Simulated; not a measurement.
# Barriers and T(E) in Si/Ca, part 2 of 4

Wanted: barrier heights, local density of states and T(E) for Si/Ca. The semiconductor is Si diamond(111), undoped, with its far face capped by hydrogen, and the metal is Ca fcc(111), in direct contact. After relaxation the nearest pair at the metal is Ca–Si at 2.97 Å, along the normal. The common net has a side of 3.868 Å, which strains the semiconductor by +0.0 % and the metal by -0.9 %, against typed lattice constants near PBE's. The first steps treat the bulk crystals alone.

PBE DFT, plane waves, PAW files (the session's first sound run).

So far. Step 2 (The strained electrode, 6 atoms, electrode Si …): Little changed from the start: no atom moved by 0.005 Å and no cell edge by 0.1 %.

## (4) Relaxation

System of this step: Si/Ca. The cell holds 18 atoms: 12 Si, 5 Ca and 1 H. Its edges and angles: a = 3.868 Å, b = 3.868 Å, c = 48.230 Å, α = 90.0°, β = 90.0°, γ = 120.0°. Vacuum lies along c.

The bonds at the contact set its dipole, and with it the barrier heights, so the interface is relaxed first in a short slab. The dipole correction removes the field between the unlike outer faces.

input.yaml reads:

```yaml
crystal:
  lattice:
    - [3.868, 0.0, 0.0]
    - [-1.934, 3.3497862618, 0.0]
    - [0.0, 0.0, 48.2295881823]
  atoms:
    - { symbol: Si, position: [0.0, 0.0, 0.1658732803] }
    - { symbol: Si, position: [0.33333333, 0.66666667, 0.182243076] }
    - { symbol: Si, position: [0.33333333, 0.66666667, 0.2313524629] }
    - { symbol: Si, position: [0.66666667, 0.33333333, 0.2477222585] }
    - { symbol: Si, position: [0.66666667, 0.33333333, 0.2968316455] }
    - { symbol: Si, position: [0.0, 0.0, 0.3132014411] }
    - { symbol: Si, position: [0.0, 0.0, 0.3602679844] }
    - { symbol: Si, position: [0.33333333, 0.66666667, 0.3766377801] }
    - { symbol: Si, position: [0.33333333, 0.66666667, 0.425747167] }
    - { symbol: Si, position: [0.66666667, 0.33333333, 0.4421169627] }
    - { symbol: Si, position: [0.66666667, 0.33333333, 0.4912263496] }
    - { symbol: Si, position: [0.0, 0.0, 0.5075961452] }
    - { symbol: Ca, position: [0.0, 0.0, 0.5681398926] }
    - { symbol: Ca, position: [0.33333333, 0.66666667, 0.6346365993] }
    - { symbol: Ca, position: [0.66666667, 0.33333333, 0.7011333061] }
    - { symbol: Ca, position: [0.0, 0.0, 0.7676300129] }
    - { symbol: Ca, position: [0.33333333, 0.66666667, 0.8341267197] }
    - { symbol: H, position: [0.0, 0.0, 0.1347720403] }
kpoints:
  mp_grid: { grid: [8, 8, 1] }
scf:
  occupations: { method: fermi_dirac, width: 0.1 }
  max_iter: 150
hamiltonian:
  xc: pbe
efield:
  axis: 3
  dipole_correction: true
relax:
  f_tol: 0.04
  max_steps: 60
output:
  forces: true
```

Launch:

```
$ dft run input.yaml --threads 4 --pin off --max-ram 10240MiB --backend cpu --events-out ev --progress --plain --runs-dir out
```

Numbers of over 12 decimals in the logs are rounded to 6 here.

Log:

```text
[...]
Crystal: 18 atoms, lattice volume = 624.909 Å³
Basis set: ecut = 420 eV, 12353 PW (Γ), exchange–correlation on 54×54×648 points (8 copies of the dense FFT grid, shifted against one another)
Bands: 68, of which v1, the nominal top of the filled ones, is band 50 counted from 1 (49 counted from 0)
Symmetry: 6 space group operations
[...]
k-points: 10 of 64 (time reversal used)
[...]
SCF iter   1: F=—  HF=-16729.102720 eV  |F-HF|=—  |Δ(HF+E_count)|=         —  Δρ=2.73e-3  dr2=5.29e0  ethr=1.77e-3  p=0.046 e·Å  D=1.33e-2 V/Å  ΔV_dip=-0.64 eV  dr2_dipole=2.61e0  V_vac-E_F(+/−)=2.90/3.55 eV  ⟨swp⟩=20.4  Hψ=5553  notcnv=0
efield: sawtooth ramp at fractional position 0.9344 (placed from the atoms, in the widest stretch of the axis that holds none; the zero of the levels goes with the place), width 0.1000; the density the first Hamiltonian is built on has a dipole p = 0.046 e·Å; the dipole correction subtracts the counter field D = 1.33e-2 V/Å, which shifts the + side's vacuum level by -0.64 eV against the − side's; the planar-averaged density in the ramp window peaks in size at 5.2e-4 e/Å³
[...]
SCF iter   2: F=—  HF=-16729.182306 eV  |F-HF|=—  |Δ(HF+E_count)|=   7.96e-2  Δρ=4.37e-3  dr2=5.61e0  ethr=1.77e-3  p=0.181 e·Å  D=5.23e-2 V/Å  ΔV_dip=-2.52 eV  dr2_dipole=2.85e0  V_vac-E_F(+/−)=2.91/5.44 eV  ⟨swp⟩=6.2  Hψ=1458  notcnv=0
[...]
SCF iter   9: F=-16728.967848 eV  HF=-16728.967877 eV  |F-HF|=2.87e-5  |Δ(HF+E_count)|=   1.87e-6  Δρ=1.34e-5  dr2=2.28e-5  ethr=4.04e-8  p=0.108 e·Å  D=3.12e-2 V/Å  ΔV_dip=-1.50 eV  dr2_dipole=7.41e-6  V_vac-E_F(+/−)=3.00/4.51 eV  ⟨swp⟩=3.4  Hψ=2161  notcnv=0
WARN: efield: at this solve's end the planar-averaged density reaches 3.58e-4 e/Å³ inside the ramp window [0.9137, 0.0552] (bound 1e-5 e/Å³); the window's nearer edge stands 3.84 Å from this solve's nearest atom along the axis. Its work functions, free energy, forces, stress, dipole, levels and responses can be off, and this figure does not tell by how much. The cell may have no vacuum along `efield.axis`. A short vacuum, a low `basis.ecutwfc` or `basis.ecutrho_ratio` and negative occupations (`scf.occupations.method`) can put density there. See the manual's quickstart, § The vacuum guard
SCF 1 converged in 9 iterations: F = -16728.967848 eV  dr2 = 2.28e-5
[...]
relax step   1: F+E_penalty+E_count = -16728.96784825 eV  Δ(F+E_penalty+E_count) = +0.000e0 eV  max|allowed force component| = 9.046e-1 eV/Å  Δτ_max = 0.0000 Å  (9 SCF iters, dr2 threshold 4.00e-5 eV, accepted)
[...]
SCF iter   1: F=—  HF=-16729.023919 eV  |F-HF|=—  |Δ(HF+E_count)|=         —  Δρ=2.34e-3  dr2=8.52e-2  ethr=1.27e-4  p=0.108 e·Å  D=3.12e-2 V/Å  ΔV_dip=-1.50 eV  dr2_dipole=1.72e-3  V_vac-E_F(+/−)=3.01/4.52 eV  ⟨swp⟩=1.1  Hψ=2203  notcnv=0
efield: sawtooth ramp at fractional position 0.9344 (handed on by an earlier solve), width 0.1000; the density the first Hamiltonian is built on has a dipole p = 0.108 e·Å; the dipole correction subtracts the counter field D = 3.12e-2 V/Å, which shifts the + side's vacuum level by -1.50 eV against the − side's; the planar-averaged density in the ramp window peaks in size at 3.2e-4 e/Å³
[...]
SCF iter   2: F=—  HF=-16729.026691 eV  |F-HF|=—  |Δ(HF+E_count)|=   2.77e-3  Δρ=1.07e-3  dr2=4.96e-2  ethr=8.60e-5  p=0.121 e·Å  D=3.49e-2 V/Å  ΔV_dip=-1.69 eV  dr2_dipole=9.09e-3  V_vac-E_F(+/−)=2.97/4.66 eV  ⟨swp⟩=2.1  Hψ=909  notcnv=0
[...]
SCF iter   7: F=-16729.017975 eV  HF=-16729.017981 eV  |F-HF|=5.72e-6  |Δ(HF+E_count)|=   2.32e-6  Δρ=1.09e-5  dr2=6.27e-6  ethr=5.17e-8  p=0.108 e·Å  D=3.14e-2 V/Å  ΔV_dip=-1.51 eV  dr2_dipole=9.99e-7  V_vac-E_F(+/−)=2.98/4.51 eV  ⟨swp⟩=3.2  Hψ=2143  notcnv=0
[...]
SCF 2 converged in 7 iterations: F = -16729.017975 eV  dr2 = 6.27e-6
relax step   2: F+E_penalty+E_count = -16729.01797502 eV  Δ(F+E_penalty+E_count) = -5.013e-2 eV  max|allowed force component| = 3.248e-1 eV/Å  Δτ_max = 0.0555 Å  (7 SCF iters, dr2 threshold 5.11e-5 eV, accepted)
SCF iter   1: F=—  HF=-16729.026864 eV  |F-HF|=—  |Δ(HF+E_count)|=         —  Δρ=1.14e-3  dr2=5.79e-2  ethr=1.88e-4  p=0.108 e·Å  D=3.14e-2 V/Å  ΔV_dip=-1.51 eV  dr2_dipole=1.52e-2  V_vac-E_F(+/−)=2.99/4.51 eV  ⟨swp⟩=3.3  Hψ=1532  notcnv=0
[...]
SCF iter   7: F=-16729.025238 eV  HF=-16729.025240 eV  |F-HF|=2.62e-6  |Δ(HF+E_count)|=   1.31e-6  Δρ=1.33e-5  dr2=3.92e-6  ethr=6.66e-9  p=0.110 e·Å  D=3.19e-2 V/Å  ΔV_dip=-1.54 eV  dr2_dipole=2.34e-7  V_vac-E_F(+/−)=2.97/4.52 eV  ⟨swp⟩=4.9  Hψ=2149  notcnv=0
[...]
SCF 3 converged in 7 iterations: F = -16729.025238 eV  dr2 = 3.92e-6
relax step   3: F+E_penalty+E_count = -16729.02523783 eV  Δ(F+E_penalty+E_count) = -7.263e-3 eV  max|allowed force component| = 3.170e-2 eV/Å  Δτ_max = 0.0350 Å  (7 SCF iters, dr2 threshold 6.60e-6 eV, accepted)
[...]
SCF iter   5: F=-16729.025241 eV  HF=-16729.025241 eV  |F-HF|=3.20e-8  |Δ(HF+E_count)|=   6.83e-8  Δρ=9.84e-7  dr2=3.64e-8  ethr=1.01e-10  p=0.110 e·Å  D=3.19e-2 V/Å  ΔV_dip=-1.54 eV  dr2_dipole=7.68e-10  V_vac-E_F(+/−)=2.97/4.52 eV  ⟨swp⟩=3.5  Hψ=2346  notcnv=0
[...]
SCF 4 converged in 5 iterations: F = -16729.025241 eV  dr2 = 3.64e-8
relax step   4: F+E_penalty+E_count = -16729.02524078 eV  Δ(F+E_penalty+E_count) = -2.945e-6 eV  max|allowed force component| = 3.175e-2 eV/Å  Δτ_max = 0.0000 Å  (5 SCF iters, accepted)
SCF converged after 5 iterations
Free energy (F): -16729.025241 eV
[...]
Internal energy: -16728.774699 eV  (E = F + TS)
E sigma→0 (E₀):  -16728.899970 eV
Entropy (-TS):   -0.250542 eV (-13.919 meV/atom)
Fermi energy:    3.036803 eV
Dipole field:    D = 0.031856 V/Å  (p = 0.110014 e·Å, saw-weighted, corrected)
Work function:   Φ+ = 2.9717 eV (in doubt: plateau slope 5.1e-2 eV/Å)   Φ− = 4.5176 eV
Levels:          The Fermi level and band energies are counted from a zero that moves with the ramp; work functions are not
Vacuum region:   at the solve's end the planar-averaged density reaches 3.11e-4 e/Å³ inside the ramp window [0.9137, 0.0552] (bound 1e-5 e/Å³)
[...]
--- Forces (eV/Å), atoms counted from 1 ---
  atom   1  Si     0.00000000    -0.00000000     0.00489284
  atom   2  Si     0.00000000     0.00000000    -0.02274668
  atom   3  Si     0.00000000    -0.00000000    -0.00082594
  atom   4  Si     0.00000000     0.00000000    -0.01809811
  atom   5  Si     0.00000000    -0.00000000    -0.01917479
  atom   6  Si     0.00000000     0.00000000     0.00692905
  atom   7  Si     0.00000000    -0.00000000     0.00100293
  atom   8  Si     0.00000000     0.00000000     0.00734006
  atom   9  Si     0.00000000    -0.00000000     0.01693823
  atom  10  Si     0.00000000     0.00000000    -0.01518507
  atom  11  Si     0.00000000    -0.00000000     0.01144891
  atom  12  Si     0.00000000     0.00000000     0.00344347
  atom  13  Ca     0.00000000     0.00000000    -0.00668063
  atom  14  Ca     0.00000000    -0.00000000    -0.00541878
  atom  15  Ca     0.00000000     0.00000000     0.01788484
  atom  16  Ca     0.00000000     0.00000000    -0.00700708
  atom  17  Ca     0.00000000     0.00000000    -0.00655200
  atom  18  H      0.00000000     0.00000000     0.03174579
  max |Σ_I F_I| component: 6.30e-5 eV/Å
--- Relaxed structure (4 steps of the walk, 4 accepted, 0 SCFs on fresh bases) ---
  F+E_penalty+E_count = -16729.02524078 eV   max|allowed force component| = 3.175e-2 eV/Å
  atoms:
    - { symbol: Si, position: [1.3816445610352684e-17, -1.8046835067146406e-17, 0.165250] }
    - { symbol: Si, position: [0.333333, 0.666667, 0.181132] }
    - { symbol: Si, position: [0.333333, 0.666667, 0.230193] }
    - { symbol: Si, position: [0.666667, 0.333333, 0.246614] }
    - { symbol: Si, position: [0.666667, 0.333333, 0.295699] }
[...]
- { symbol: Si, position: [0.333333, 0.666667, 0.377410] }
    - { symbol: Si, position: [0.333333, 0.666667, 0.426567] }
    - { symbol: Si, position: [0.666667, 0.333333, 0.442854] }
    - { symbol: Si, position: [0.666667, 0.333333, 0.492162] }
    - { symbol: Si, position: [1.520226324357838e-17, -1.8046835067146406e-17, 0.508474] }
    - { symbol: Ca, position: [1.612439728201265e-17, -1.8046835067146406e-17, 0.570017] }
    - { symbol: Ca, position: [0.333333, 0.666667, 0.635697] }
    - { symbol: Ca, position: [0.666667, 0.333333, 0.701483] }
    - { symbol: Ca, position: [1.4664767499243392e-17, -1.8046835067146406e-17, 0.767926] }
    - { symbol: Ca, position: [0.333333, 0.666667, 0.832667] }
    - { symbol: H, position: [1.368614201341002e-17, -1.8046835067146406e-17, 0.134007] }
```

It took 39 s on 4 threads of Arm Neoverse V1, shared host; peak memory 1.3 GiB; 2.6 min of CPU time.

Relaxation path:

| step | energy less that of the first step (eV) | largest force component (eV/Å) |
| --- | --- | --- |
| 1 | 0.0000 | 0.9046 |
| 2 | -0.0501 | 0.3248 |
| 3 | -0.0574 | 0.0317 |
| 4 | -0.0574 | 0.0317 |

The run keeps the 6 symmetry operations that it works with, so distortions that break them were not tested.

The atoms that moved most (Å):

| atom | dx | dy | dz | length |
| --- | --- | --- | --- | --- |
| Ca13 | 0.000 | 0.000 | 0.091 | 0.091 |
| Ca17 | 0.000 | 0.000 | -0.070 | 0.070 |
| Si6 | 0.000 | 0.000 | -0.058 | 0.058 |
| Si3 | 0.000 | 0.000 | -0.056 | 0.056 |
| Si5 | 0.000 | 0.000 | -0.055 | 0.055 |
| Si2 | 0.000 | 0.000 | -0.054 | 0.054 |
| Si4 | 0.000 | 0.000 | -0.053 | 0.053 |
| Ca14 | 0.000 | 0.000 | 0.051 | 0.051 |

This step gave:

| Property | Result |
| --- | --- |
| free energy | -16729.0252 eV |
| Fermi energy | 3.037 eV |

The largest force component on a free atom ends at 0.032 eV/Å. At one or more of this run's solves the program warned of density in the dipole ramp over its bound, where dipole, forces and levels can be off.

(Part 2 of 4 ends here.)

[Logs are printed without paths, hosts, clocks, repeated set-up lines and the standing remarks that a program may print on its own settings, such as how far it seeks lower states.]

[Hosts, paths, dates, database ids (printed as entryN), source tags and the programs' standing remarks are cut or masked in the printed files.]
